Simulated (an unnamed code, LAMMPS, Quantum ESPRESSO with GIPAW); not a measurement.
# Separating shift and quadrupolar coupling in 27Al MQMAS of a model aluminosilicate glass

The model is an aluminosilicate glass of 29 atoms, Si3Al4Sr2K4O16, relaxed by DFT; shifts by GIPAW (PBE, against aqueous Al3+), field gradients by PAW. The triple-quantum MAS spectrum is simulated at 16.4 T (182.1 MHz, spin 5/2), sheared, with both axes in ppm so that δ_F1 = δ_iso − (10/17) δ_QIS and the centre of gravity δ_F2 = δ_iso + δ_QIS.

| ridge | atoms | δ_F1 (ppm) | δ_F2 (ppm) |
| --- | --- | --- | --- |
| 1 | 1 | 107.17 | 62.08 |
| 2 | 1 | 83.75 | 65.03 |
| 3 | 1 | 79.07 | 64.35 |
| 4 | 1 | 78.34 | 60.89 |

**Question.** Find δ_iso and P_Q for each ridge.

δ_iso = (17 δ_F1 + 10 δ_F2) / 27 and δ_QIS = (17/27)(δ_F2 − δ_F1) = −6000 (P_Q/ν0)² ppm, with P_Q = |C_Q| (1 + η²/3)^½.

| ridge | δ_iso (ppm) | P_Q (MHz) | surroundings in the model | mean bond (Å) | bridge angle (°) |
| --- | --- | --- | --- | --- | --- |
| 1 | 90.5 | 12.52 | Al[4] | 1.793 | 127 |
| 2 | 76.8 | 8.07 | Al[4] | 1.803 | 125 |
| 3 | 73.6 | 7.16 | Al[4] | 1.774 | 137 |
| 4 | 71.9 | 7.79 | Al[4] | 1.770 | 135 |

The last columns come from the model and can't be read from the spectrum alone. Sites with P_Q over about 8 MHz are hard to excite and would be weak in a measured spectrum. A cell this small, quenched at 20 K/ps, samples local units but gives no reliable shares of them. Strain and the lack of motion tend to raise the couplings of tetrahedral and modifier sites above measured ones. Non-bridging oxygen on aluminium is rare in real glasses unless modifiers are in large excess, and a fast quench makes more of it. In tests on four oxide crystals this set-up gave field gradients 4 to 9 % above those of a second PAW code at oxygen, and 6 % below at Al in corundum. The k mesh (2×2×2, shifted) is coarse and was not converged for this cell. The reference line of 27Al has a scatter of 4.0 ppm.

Wall times in the study that this comes from, which may hold more runs than are used here (PBE, K4Sr2Al4Si3O16, 29 atoms, k-mesh 2×2×2), on shared hosts:

| program | run | cutoff | hardware | wall time |
| --- | --- | --- | --- | --- |
| unnamed code | SCF and fields at the nuclei | 420 eV | 4 threads of Arm Neoverse V1 | 18 s |

Each time is that of one step. Some steps read the files of earlier runs, which need not all be listed here.

[Hosts, paths, dates, database ids (printed as entryN), source tags and the programs' standing remarks are cut or masked in the printed files.]

[Where a shifted k mesh is named, it is that of the shielding runs; field gradients and relaxations by the unnamed code can have run on the unshifted mesh.]

[This study's Quantum ESPRESSO runs used a patched development version (8.0dev).]
